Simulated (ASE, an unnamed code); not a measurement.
**A faulty run on antifluorite-type Li2S, displaced supercell (96 atoms)**

Program: the unnamed code. The cell: 32 S and 64 Li.

input.yaml

```yaml
crystal:
  lattice:
    - [7.994, 0.0, 0.0]
    - [0.0, 7.994, 0.0]
    - [0.0, 0.0, 7.994]
  atoms:
    - { symbol: S, position: [0.00168, 0.99977, 0.00693] }
    - { symbol: Li, position: [0.12517, 0.12603, 0.12442] }
    - { symbol: Li, position: [0.37773, 0.36316, 0.38227] }
    - { symbol: S, position: [0.98747, 0.24469, 0.26176] }
    - { symbol: Li, position: [0.13092, 0.37737, 0.36905] }
    - { symbol: Li, position: [0.3741, 0.14152, 0.12945] }
    - { symbol: S, position: [0.25682, 0.99772, 0.24252] }
    - { symbol: Li, position: [0.37597, 0.12775, 0.38474] }
    - { symbol: Li, position: [0.11525, 0.37254, 0.12565] }
    - { symbol: S, position: [0.24393, 0.24363, 0.9864] }
    - { symbol: Li, position: [0.38754, 0.3897, 0.12106] }
    - { symbol: Li, position: [0.12268, 0.12128, 0.36976] }
    - { symbol: S, position: [0.99224, 0.00028, 0.48098] }
    - { symbol: Li, position: [0.13217, 0.12691, 0.61045] }
    - { symbol: Li, position: [0.36472, 0.36652, 0.87769] }
    - { symbol: S, position: [0.99525, 0.24137, 0.75379] }
    - { symbol: Li, position: [0.11847, 0.37082, 0.87204] }
    - { symbol: Li, position: [0.37354, 0.11804, 0.62598] }
    [... 72 atom lines left out ...]
    - { symbol: S, position: [0.74526, 0.50294, 0.74538] }
    - { symbol: Li, position: [0.87589, 0.63965, 0.86919] }
    - { symbol: Li, position: [0.6186, 0.85914, 0.60604] }
    - { symbol: S, position: [0.74291, 0.75603, 0.49661] }
    - { symbol: Li, position: [0.86863, 0.87377, 0.62179] }
    - { symbol: Li, position: [0.62759, 0.63225, 0.8645] }
kpoints:
  mp_grid: { grid: [1, 1, 1] }
hamiltonian:
  xc: lda
scf:
  occupations: { method: gaussian, width: 0.025 }
  max_iter: 75
output:
  forces: true
```

On the command line:

```
dft run input.yaml --threads 4 --pin off --max-ram 8192MiB --backend cpu --events-out ev --progress --plain --runs-dir out
```

Numbers of over 12 decimals in the logs are rounded to 6 here.

What it wrote:

```text
Engine: dft, x86_64-unknown-linux-gnu
Pseudopotentials: kind: paw
Pseudopotential: S, paw, valence charge 6, recommended cutoff 420 eV (normal), S.paw
Pseudopotential: Li, paw, valence charge 3, recommended cutoff 420 eV (normal), Li.paw
[... 3 lines on functional and potentials left out ...]
Crystal: 96 atoms, lattice volume = 510.849 Å³
Basis set: ecut = 420 eV, 9939 PW (Γ)
Bands: 288, of which v1, the nominal top of the filled ones, is band 192 counted from 1 (191 counted from 0)
Symmetry: 1 space group operations
Space group: P1 (ITA 1), of the structure as read, at distance tolerance 8.0e-5 Å
k-points: 1
[... 6 lines on functional and potentials left out ...]
Initial density: superposition of atomic densities (neutral atoms: chi_scale 0, normalization atom), corrected by the library's trained network
Initial wavefunctions: pseudopotential atomic-orbital guess
Functional: x = slater, c = lda
SCF iter   1: F=—  HF=-40469.849025 eV  |F-HF|=—  |Δ(HF+E_count)|=         —  Δρ=2.54e-2  dr2=1.03e1  ethr=1.77e-3  ⟨swp⟩=7.0  Hψ=1435  notcnv=0  defer=54
preconditioner: auto → Resta (q_TF=auto, 2.602 Å⁻¹)  ε∞=4.3  [insulator: Δε(μ)=0.121 eV  Ē_g=14.507 eV  σ=0.025 eV  W_gap=1.00  n_scr=146 (ndim 8)  ℏωp=26.3 eV  f_vac=0.000  D(μ)=0.25/eV (n_scr^D=0)  ε∞_Penn≈4.3]
SCF iter   2: F=—  HF=-40467.903223 eV  |F-HF|=—  |Δ(HF+E_count)|=    1.95e0  Δρ=1.38e-2  dr2=3.08e0  ethr=1.77e-3  ⟨swp⟩=2.0  Hψ=338  notcnv=0  defer=87
SCF iter   3: F=—  HF=-40467.171794 eV  |F-HF|=—  |Δ(HF+E_count)|=   7.31e-1  Δρ=3.38e-3  dr2=1.92e-1  ethr=8.01e-4  ⟨swp⟩=2.0  Hψ=284  notcnv=0  defer=87
SCF iter   4: F=—  HF=-40467.123216 eV  |F-HF|=—  |Δ(HF+E_count)|=   4.86e-2  Δρ=1.09e-3  dr2=1.14e-2  ethr=5.01e-5  ⟨swp⟩=3.0  Hψ=306  notcnv=0  defer=24
automatic band count: iteration 4 solves 222 bands in place of 288: the levels show a gap, and the empty bands left out lie too high to hold charge; the band table lists the bands solved (type scf.n_extra_bands for more)
SCF iter   5: F=—  HF=-40467.120796 eV  |F-HF|=—  |Δ(HF+E_count)|=   2.42e-3  Δρ=4.14e-4  dr2=1.33e-3  ethr=2.98e-6  ⟨swp⟩=2.0  Hψ=294  notcnv=0  defer=24
SCF iter   6: F=—  HF=-40467.120550 eV  |F-HF|=—  |Δ(HF+E_count)|=   2.46e-4  Δρ=1.17e-4  dr2=1.36e-4  ethr=3.47e-7  ⟨swp⟩=2.0  Hψ=294  notcnv=0  defer=24
SCF iter   7: F=—  HF=-40467.121311 eV  |F-HF|=—  |Δ(HF+E_count)|=   7.61e-4  Δρ=4.30e-5  dr2=1.82e-5  ethr=3.53e-8  ⟨swp⟩=2.0  Hψ=294  notcnv=0  defer=24
SCF iter   8: F=—  HF=-40467.121307 eV  |F-HF|=—  |Δ(HF+E_count)|=   3.73e-6  Δρ=1.10e-5  dr2=8.10e-7  ethr=4.75e-9  ⟨swp⟩=2.0  Hψ=294  notcnv=0  defer=24
SCF iter   9: F=-40467.121307 eV  HF=-40467.121307 eV  |F-HF|=2.03e-8  |Δ(HF+E_count)|=   1.61e-7  Δρ=1.84e-6  dr2=2.79e-8  ethr=1.33e-10  ⟨swp⟩=4.0  Hψ=676  notcnv=0
SCF 1 converged in 9 iterations: F = -40467.121307 eV  dr2 = 2.79e-8
[...]
SCF converged after 9 iterations
Free energy (F): -40467.121307 eV
Harris-Foulkes:  -40467.121307 eV  (|F-HF|=2.03e-8)
Internal energy: -40467.121203 eV  (E = F + TS)
E sigma→0 (E₀):  -40467.121255 eV
Entropy (-TS):   -0.000104 eV (-0.001 meV/atom)
Fermi energy:    16.424748 eV
--- Per-component energies (eV) ---
  E_band       = -1397.475910
  E_kinetic    = 6421.232891
  E_local      = -5629.942886  (includes V_loc(G=0)·N_el)
  E_nonlocal   = -906.562297
  E_hartree    = 2044.002985
  E_xc         = -4296.415963
  E_vxc        = -4383.663378  (∫ρ·V_xc dr)
  E_paw        = -19486.370672  (= ΣΔE_a)
  E_vpaw       = -986.548578  (= ΣTr[D̂ρ^β])
  E_aug_tail   = 0.000942  (compensation charges beyond the density's cutoff)
  E_ewald      = -18617.968523
  E_core_change = 4.902321  (= ΣΔE_core)
  E_smearing   = -0.000104  (= −TS)
  E_closure    = -0.000000  (closes the sum)
  Σ components = -40467.121307   (vs F -40467.121307, Δ=0.00e0)
--- Forces (eV/Å), atoms counted from 1 ---
  atom   1  S     -4.62419675     4.20589745     0.23212690
  atom   2  Li    -0.64287134     1.81218098     1.80811000
  atom   3  Li     0.63418745     4.79564204    -2.32885156
  atom   4  S      4.39987646     0.50623769    -5.24694510
  atom   5  Li     0.53696759    -2.92737196     0.85948651
  atom   6  Li    -1.93686690    -0.47409088    -1.35327650
  atom   7  S     -2.52402960     4.10787732    -0.30336192
  atom   8  Li    -0.72099231    -2.67932332    -4.31330547
  atom   9  Li     2.87140888    -2.24181533     2.13672748
  atom  10  S      2.96545659     2.42137185     7.36149725
  atom  11  Li    -2.60096510    -3.28882260     1.27172610
  atom  12  Li     3.35465058     1.36877233     0.07811292
  atom  13  S      2.51254404     0.93007468    10.81204619
  atom  14  Li    -3.59215448    -1.64573665     1.49038594
[...]
atom  95  Li     2.95562465    -0.22420424    -0.55821466
  atom  96  Li     0.76812434    -1.82897257     2.94434931
  max |Σ_I F_I| component: 1.40e-4 eV/Å
```

Wall time 2.7 s (4 threads of Intel Xeon Platinum 8488C (Sapphire Rapids), shared host); peak memory 0.77 GiB.

Reading the cycles: dr2 is the Hartree energy of the density residual (eV), the measure of convergence; HF is the Harris–Foulkes estimate of the energy, which meets the free energy F at convergence.

Against a sound run (Kohn-Sham DFT, LDA, PAW (set soft_2), plane waves):

* r.m.s. difference of force components: 2958 meV/Å
* longest difference of force vectors: 13820 meV/Å
* force difference over r.m.s. force: 769.6 %

**Question.** What is wrong with this input, and how is it mended?

A lattice far too small: crystal.lattice = [[7.994, 0.0, 0.0], [0.0, 7.994, 0.0], [0.0, 0.0, 7.994]].

The fix is to restore the lattice.

The run converged all the same, so the exit status doesn't show the fault.

[Logs are printed without paths, hosts, clocks, repeated set-up lines and the standing remarks that a program may print on its own settings, such as how far it seeks lower states.]

[Hosts, paths, dates, database ids (printed as entryN), source tags and the programs' standing remarks are cut or masked in the printed files.]
